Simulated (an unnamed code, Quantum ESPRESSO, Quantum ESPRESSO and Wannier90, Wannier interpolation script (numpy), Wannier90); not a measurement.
# 1T WTe2 monolayer: spin Hall conductivity from Wannier functions

Wanted: a Wannier model of 1T WTe2 monolayer with spin–orbit coupling and its spin Hall conductivity.

Calculated with Quantum ESPRESSO and Wannier90; PBE, plane waves, spinors with spin–orbit coupling; Wannier interpolation.

Most raw output is cut from this account.

## 1. Set-up

The cell holds 3 atoms: 1 W and 2 Te. Cell: a = 4.116 Å, b = 4.116 Å, c = 16.460 Å, α = 90.0°, β = 90.0°, γ = 120.0°. own sheet built from covalent radii, 13 A of vacuum; start for a relaxation. Vacuum lies along c.

 

## 2. Coarse relaxation

The built sheet is only a guess, so atoms and in-plane cell are relaxed first, cheaply: no spin–orbit coupling and a coarse mesh. The height of the cell is held.

File input.yaml:

```yaml
crystal:
  lattice:
    - [4.116, 0.0, 0.0]
    - [-2.058, 3.564561, 0.0]
    - [0.0, 0.0, 16.46]
  atoms:
    - { symbol: W, position: [0.0, 0.0, 0.5] }
    - { symbol: Te, position: [0.33333333, 0.66666667, 0.60516556] }
    - { symbol: Te, position: [0.66666667, 0.33333333, 0.39483444] }
kpoints:
  mp_grid: { grid: [5, 5, 1] }
scf:
  occupations: { method: fermi_dirac, width: 0.05 }
  max_iter: 100
hamiltonian:
  xc: pbe
relax:
  adjacent_minimum: "off"
  f_tol: 0.05
  max_steps: 40
  cell: { fix: [c, alpha, beta] }
```

Run with:

```
dft run input.yaml --threads 4 --pin off --max-ram 10240MiB --backend cpu --events-out ev --progress --plain --runs-dir out
```

Wall time 3.9 s (4 threads of Arm Neoverse V2, shared host); peak memory 0.52 GiB; 13 s of CPU time.

Relaxation path:

| step | energy less that of the first step (eV) | largest force component (eV/Å) | pressure (GPa) | volume (Å³) |
| --- | --- | --- | --- | --- |
| 1 | 0.0000 | 1.5098 | -4.77 | 241.50 |
| 2 | -0.5858 | 0.7453 | -0.67 | 225.30 |
| 3 | -1.0090 | 0.3390 | -0.77 | 202.63 |
| 4 | -1.2017 | 0.0154 | -0.23 | 181.70 |
| 5 | -1.2052 | 0.0035 | 0.13 | 177.22 |
| 6 | -1.2059 | 0.0001 | 0.00 | 178.60 |
| 7* | -1.2033 | 0.0009 | -0.01 | 178.60 |

Relaxation steps marked * repeat the geometry before them on a plane-wave basis chosen anew for their cell, so energy and pressure can jump there.

Forces are held to the 12 operations that the run works with; a distortion that breaks them can't arise in this run.

| cell as run | before | after | change |
| --- | --- | --- | --- |
| a (Å) | 4.116 | 3.540 | -14.0 % |
| b (Å) | 4.116 | 3.540 | -14.0 % |

The atoms that moved most (Å, along periodic axes as changes of fractional coordinates times the final cell, across vacuum about the mean position):

| atom | dx | dy | dz | length |
| --- | --- | --- | --- | --- |
| Te2 | 0.000 | 0.000 | 0.107 | 0.107 |
| Te3 | 0.000 | 0.000 | -0.107 | 0.107 |

The relaxed structure:

```
W Te
1.0
     3.53967    0.00000    0.00000
    -1.76984    3.06545    0.00000
     0.00000    0.00000   16.46000
W Te
1 2
Direct
  0.00000 0.00000 0.50000
  0.33333 0.66667 0.61168
  0.66667 0.33333 0.38832
```

## 3. Relaxation

A finer mesh and a tighter force limit finish the relaxation; a new start also renews the basis for the changed cell.

File input.yaml:

```yaml
crystal:
  lattice:
    - [3.5396738197, 0.0, 0.0]
    - [-1.7698369098, 3.065447449, 0.0]
    - [0.0, 0.0, 16.46]
  atoms:
    - { symbol: W, position: [0.0, 0.0, 0.5] }
    - { symbol: Te, position: [0.3333333333, 0.6666666667, 0.6116809802] }
    - { symbol: Te, position: [0.6666666667, 0.3333333333, 0.3883190198] }
kpoints:
  mp_grid: { grid: [8, 8, 1] }
scf:
  occupations: { method: fermi_dirac, width: 0.05 }
  max_iter: 100
hamiltonian:
  xc: pbe
relax:
  adjacent_minimum: "off"
  f_tol: 0.01
  max_steps: 60
  cell: { fix: [c, alpha, beta] }
```

Wall time 3 s (4 threads); peak memory 0.48 GiB.

The steps of the relaxation:

| step | energy less that of the first step (eV) | largest force component (eV/Å) | pressure (GPa) | volume (Å³) |
| --- | --- | --- | --- | --- |
| 1 | 0.0000 | 0.1025 | 0.05 | 178.60 |
| 2 | 0.0006 | 0.2163 | -0.48 | 175.95 |
| 3 | -0.0031 | 0.0040 | -0.05 | 176.81 |
| 4 | -0.0034 | 0.0026 | 0.00 | 176.01 |
| 5* | -0.0031 | 0.0026 | 0.00 | 176.01 |

Relaxation steps marked * repeat the geometry before them on a plane-wave basis chosen anew for their cell, so energy and pressure can jump there. Relaxation step 2 was tried and not accepted.

The run keeps the 12 symmetry operations that it works with, so distortions that break them were not tested.

| cell as run | before | after | change |
| --- | --- | --- | --- |
| a (Å) | 3.540 | 3.514 | -0.7 % |
| b (Å) | 3.540 | 3.514 | -0.7 % |

The atoms that moved most (Å, along periodic axes as changes of fractional coordinates times the final cell, across vacuum about the mean position):

| atom | dx | dy | dz | length |
| --- | --- | --- | --- | --- |
| Te3 | 0.000 | 0.000 | -0.023 | 0.023 |
| Te2 | 0.000 | 0.000 | 0.023 | 0.023 |

The relaxed structure:

```xyz
3
Lattice="3.5139 0.0000 0.0000 -1.7570 3.0432 0.0000 0.0000 0.0000 16.4600" Properties=species:S:1:pos:R:3
W     0.0000    0.0000    8.2300
Te    0.0000    2.0288   10.0910
Te    1.7570    1.0144    6.3690
```

The relaxations use PAW potentials, the runs below norm-conserving ones.

## 4. Self-consistent run

A spin Hall current needs spin–orbit coupling here, so the states are spinors from the start. The run fixes the density and the energy scale for the windows of the Wannier step.

File scf.in:

```
&control
  calculation = 'scf', prefix = 'w', outdir = './tmp', pseudo_dir = './pseudo'
/
&system
  ibrav = 0, nat = 3, ntyp = 2
  ecutwfc = 68
  occupations = 'smearing', smearing = 'fd', degauss = 0.003675
  nbnd = 59
  noncolin = .true., lspinorb = .true.
/
&electrons
  conv_thr = 1e-09, mixing_beta = 0.4, mixing_mode = 'plain', electron_maxstep = 100
/
CELL_PARAMETERS angstrom
 3.51393586 -0.00000000 0.00000000
 -1.75696793 3.04315772 -0.00000000
 0.00000000 -0.00000000 16.46000000
ATOMIC_SPECIES
 W 1.0 W.upf
 Te 1.0 Te.upf
ATOMIC_POSITIONS crystal
 W -0.00000000 -0.00000000 0.50000000
 Te 0.33333333 0.66666667 0.61306432
 Te 0.66666667 0.33333333 0.38693568
K_POINTS automatic
 7 7 1 0 0 0
```

Run with:

```
OMP_NUM_THREADS=1 mpirun -n 4 pw.x -nk 4 -in scf.in > scf.out
```

Numbers from this step:

- Fermi energy: 3.660 eV

The run, held to time reversal, converged; its Fermi energy lies at 3.66 eV on this program's zero.

## 5. States along a path

A path that lies mostly off the mesh serves as the test of the interpolation.

File bands.in:

```
&control
  calculation = 'bands', prefix = 'w', outdir = './tmp', pseudo_dir = './pseudo', verbosity = 'low'
/
&system
  ibrav = 0, nat = 3, ntyp = 2
  ecutwfc = 68
  occupations = 'smearing', smearing = 'fd', degauss = 0.003675
  nbnd = 59
  noncolin = .true., lspinorb = .true.
/
&electrons
  conv_thr = 1e-09, mixing_beta = 0.4, mixing_mode = 'plain', electron_maxstep = 100, diago_full_acc = .true.
/
CELL_PARAMETERS angstrom
 3.51393586 -0.00000000 0.00000000
 -1.75696793 3.04315772 -0.00000000
 0.00000000 -0.00000000 16.46000000
ATOMIC_SPECIES
 W 1.0 W.upf
 Te 1.0 Te.upf
ATOMIC_POSITIONS crystal
 W -0.00000000 -0.00000000 0.50000000
 Te 0.33333333 0.66666667 0.61306432
 Te 0.66666667 0.33333333 0.38693568
K_POINTS crystal_b
4
 0.00000000 0.00000000 0.00000000 10
 0.50000000 0.00000000 0.00000000 10
 0.33333333 0.33333333 -0.00000000 10
 0.00000000 0.00000000 0.00000000 10
```

Run with:

```
OMP_NUM_THREADS=1 mpirun -n 4 pw.x -nk 4 -in bands.in > bands.out
```

## 6. States on the Wannier mesh

This interface needs every point of a uniform mesh, without symmetry, and many empty states for the outer window.

File nscf.in:

```
&control
  calculation = 'nscf', prefix = 'w', outdir = './tmp', pseudo_dir = './pseudo', verbosity = 'low'
/
&system
  ibrav = 0, nat = 3, ntyp = 2
  ecutwfc = 68
  occupations = 'smearing', smearing = 'fd', degauss = 0.003675
  nbnd = 122
  noncolin = .true., lspinorb = .true.
  nosym = .true., noinv = .true.
/
&electrons
  conv_thr = 1e-09, mixing_beta = 0.4, mixing_mode = 'plain', electron_maxstep = 100, diago_full_acc = .true.
/
CELL_PARAMETERS angstrom
 3.51393586 -0.00000000 0.00000000
 -1.75696793 3.04315772 -0.00000000
 0.00000000 -0.00000000 16.46000000
ATOMIC_SPECIES
 W 1.0 W.upf
 Te 1.0 Te.upf
ATOMIC_POSITIONS crystal
 W -0.00000000 -0.00000000 0.50000000
 Te 0.33333333 0.66666667 0.61306432
 Te 0.66666667 0.33333333 0.38693568
K_POINTS crystal
25
 0.0000000000 0.0000000000 0.0000000000 0.04000000
 0.0000000000 0.2000000000 0.0000000000 0.04000000
 0.0000000000 0.4000000000 0.0000000000 0.04000000
 ... (the rest of the uniform mesh)
```

Run with:

```
OMP_NUM_THREADS=1 mpirun -n 4 pw.x -nk 4 -in nscf.in > nscf.out
```

## 7. The interface to Wannier90

Overlaps between neighbouring points give spreads and the position operator; the spin matrices serve the spin current.

File pw2wan.in:

```
&inputpp
  outdir = './tmp', prefix = 'w', seedname = 'w'
  write_mmn = .true., write_amn = .true., write_spn = .true., spn_formatted = .true.
/
```

Run with:

```
OMP_NUM_THREADS=1 mpirun -n 4 pw2wannier90.x -in pw2wan.in > pw2wannier90.out
```

## 8. Subspace and localisation

Wannier90 first disentangles the subspace, then fixes the gauge.

File w.win:

```
num_wann = 28
num_bands = 94
exclude_bands = 1-28
dis_win_max = 22.14
dis_froz_max = 6.81
dis_num_iter = 200
dis_conv_tol = 1e-7
dis_mix_ratio = 0.8
num_iter = 200
conv_tol = 1e-6
conv_window = 4
num_print_cycles = 50
guiding_centres = true
spinors = true
spn_formatted = true
write_u_matrices = true
begin projections
f=-0.000000,-0.000000,0.500000:s;d
f=0.333333,0.666667,0.613064:s;p
f=0.666667,0.333333,0.386936:s;p
end projections
begin unit_cell_cart
ang
 3.51393586 -0.00000000 0.00000000
 -1.75696793 3.04315772 -0.00000000
 0.00000000 -0.00000000 16.46000000
end unit_cell_cart
begin atoms_frac
W -0.00000000 -0.00000000 0.50000000
Te 0.33333333 0.66666667 0.61306432
Te 0.66666667 0.33333333 0.38693568
end atoms_frac
mp_grid = 5 5 1
begin kpoints
 0.0000000000 0.0000000000 0.0000000000
 0.0000000000 0.2000000000 0.0000000000
 0.0000000000 0.4000000000 0.0000000000
 ... (the rest of the uniform mesh)
end kpoints
```

Run with:

```
OMP_NUM_THREADS=1 mpirun -n 4 wannier90.x w > wannier90.out
```

Numbers from this step:

| Quantity | Value |
| --- | --- |
| gauge-invariant spread | 48.51 Å² |
| diagonal spread | 1.861 Å² |
| off-diagonal spread | 11.32 Å² |
| total spread | 61.68 Å² |

## 9. Check of the interpolation

Before any sum the model is held against the path.

File w.win:

```
(the same file with)
geninterp = true
```

Run with:

```
OMP_NUM_THREADS=1 postw90.x w > geninterp.out
```

Wannier model against the run's bands. Electronic bands along the path, in eV, zero at the Fermi level; # counts the bands kept:

| point | #11 | #12 | #13 | #14 | #15 | #16 | #17 | #18 |
| --- | --- | --- | --- | --- | --- | --- | --- | --- |
| Γ | -0.69 | -0.69 | -0.69 | -0.69 | 0.65 | 0.65 | 1.47 | 1.47 |
| halfway | -1.59 | -1.59 | -1.29 | -1.29 | 0.37 | 0.38 | 1.14 | 1.15 |
| M | -2.04 | -2.03 | -0.94 | -0.94 | 0.81 | 0.82 | 1.17 | 1.17 |
| halfway | -2.83 | -2.83 | -0.75 | -0.75 | 0.77 | 0.77 | 1.15 | 1.15 |
| K | -3.45 | -3.43 | 0.09 | 0.10 | 0.22 | 0.22 | 0.69 | 0.69 |
| halfway | -1.98 | -1.97 | -0.80 | -0.79 | 0.05 | 0.05 | 1.02 | 1.02 |
| Γ | -0.69 | -0.69 | -0.69 | -0.69 | 0.65 | 0.65 | 1.47 | 1.47 |

The same for DFT:

| point | #11 | #12 | #13 | #14 | #15 | #16 | #17 | #18 |
| --- | --- | --- | --- | --- | --- | --- | --- | --- |
| Γ | -0.69 | -0.69 | -0.69 | -0.69 | 0.65 | 0.65 | 1.47 | 1.47 |
| M | -2.06 | -2.06 | -0.98 | -0.98 | 0.89 | 0.89 | 1.34 | 1.34 |
| K | -3.43 | -3.43 | 0.05 | 0.05 | 0.19 | 0.19 | 0.63 | 0.63 |
| Γ | -0.69 | -0.69 | -0.69 | -0.69 | 0.65 | 0.65 | 1.47 | 1.47 |

Read from the output:

```
miss along the path near the Fermi energy, r.m.s.  : 0.0484 eV
miss along the path near the Fermi energy, largest : 0.1709 eV
```

## 10. Berry-phase sums

Now the model is summed over the zone. Several meshes show the convergence; the finer ones use the symmetry of the state to skip equivalent points.

A script takes Wannier90's subspace and gauge as they are, with no iterations of its own, and reads the exact spin matrices. Pairs of states closer than 0.02 eV are damped in the spin and orbital sums (the key broadening serves the optics alone). Meshes are rounded to multiples of the Wannier mesh, and the results are averaged over the point group, which imposes its zeros and equalities. The cell holds 16.5 Å along the normal, vacuum included. Logs give S/cm of that cell; tables and results give the sheet's conductance, and components with a current or field along the normal have no meaning.

File berry.in:

```
seed = w
model = wannier90
reduce_mesh = true
fermi_energy = 3.66888
temperature = 100
threads = 4
meshes = 55 55 1  115 115 1  170 170 1
outer_window = -10.31 22.14
frozen_window = -10.31 6.81
broadening = 0.1
```

Run with:

```
python berry.py berry.in
```

Elapsed: 3.6 s, on 4 threads; peak memory 0.19 GiB.

The coarse mesh showed a gap, so the Fermi energy was left as typed; on the dense mesh the bands cross it and the electron count is off, so these sums are not taken as properties.

Numbers from this step:

```
least singular value of the projections            : 0.1303
miss along the path near the Fermi energy, r.m.s.  : 0.0484 eV
miss along the path near the Fermi energy, largest : 0.1709 eV
```

## 11. Spin Hall conductivity by postw90

postw90 gives one component by its own formula, as a check of size and sign.

File w.win:

```
(the same file with)
berry = true
berry_task = shc
shc_method = qiao
berry_kmesh = 50 50 1
shc_alpha = 1
shc_beta = 2
shc_gamma = 3
kubo_adpt_smr = false
kubo_smr_fixed_en_width = 0.1
fermi_energy_min = 2.6689
fermi_energy_max = 4.6689
fermi_energy_step = 0.1
```

Run with:

```
OMP_NUM_THREADS=1 mpirun -n 4 postw90.x w > shc.out
```

T = 0 K, mesh [50, 50, 1]. Spin Hall conductivity, z:xy against shift of the Fermi energy, zero at the Fermi energy typed for the model:

| shift of the Fermi energy (eV) | spin Hall conductivity, z:xy ((hbar/e) e²/h) |
| --- | --- |
| -1.000 | -0.348 |
| -0.900 | -0.37 |
| -0.800 | -0.466 |
| -0.700 | -0.531 |
| -0.600 | -0.62 |
| -0.500 | -0.745 |
| -0.400 | -0.885 |
| -0.300 | -1.12 |
| -0.200 | -1.35 |
| -0.100 | -1.58 |
| 0.000 | -1.69 |
| 0.100 | -1.07 |
| 0.200 | -0.685 |
| 0.300 | -0.562 |
| 0.400 | -0.758 |
| 0.500 | -1.42 |
| 0.600 | -1.10 |
| 0.700 | -0.591 |
| 0.800 | 0.359 |
| 0.900 | 1.14 |
| 1.000 | 1.43 |

The scan is centred on the Fermi energy typed for the model. At zero temperature and on this coarse mesh it is a rough check.

## 12. Results

```json
{"Hall conductivities": "none obtained"}
```

**Reading.** No Hall value is taken from this chain: the electron count at the typed Fermi energy is off, as told above.

[Logs and program files are shortened in this print: banners, set-up blocks, solver, clock and traceback lines can be left out without a mark of their own.]

[Logs are printed without paths, hosts, clocks, repeated set-up lines and the standing remarks that a program may print on its own settings, such as how far it seeks lower states.]

[Hosts, paths, dates, database ids (printed as entryN), source tags and the programs' standing remarks are cut or masked in the printed files.]

[Where a cell is said to come from a database of computed structures, the database is the Materials Project.]

[Lattice constants of own cells that a recipe calls measured were typed without a cited source.]

[This study's Quantum ESPRESSO runs used version 7.5.]
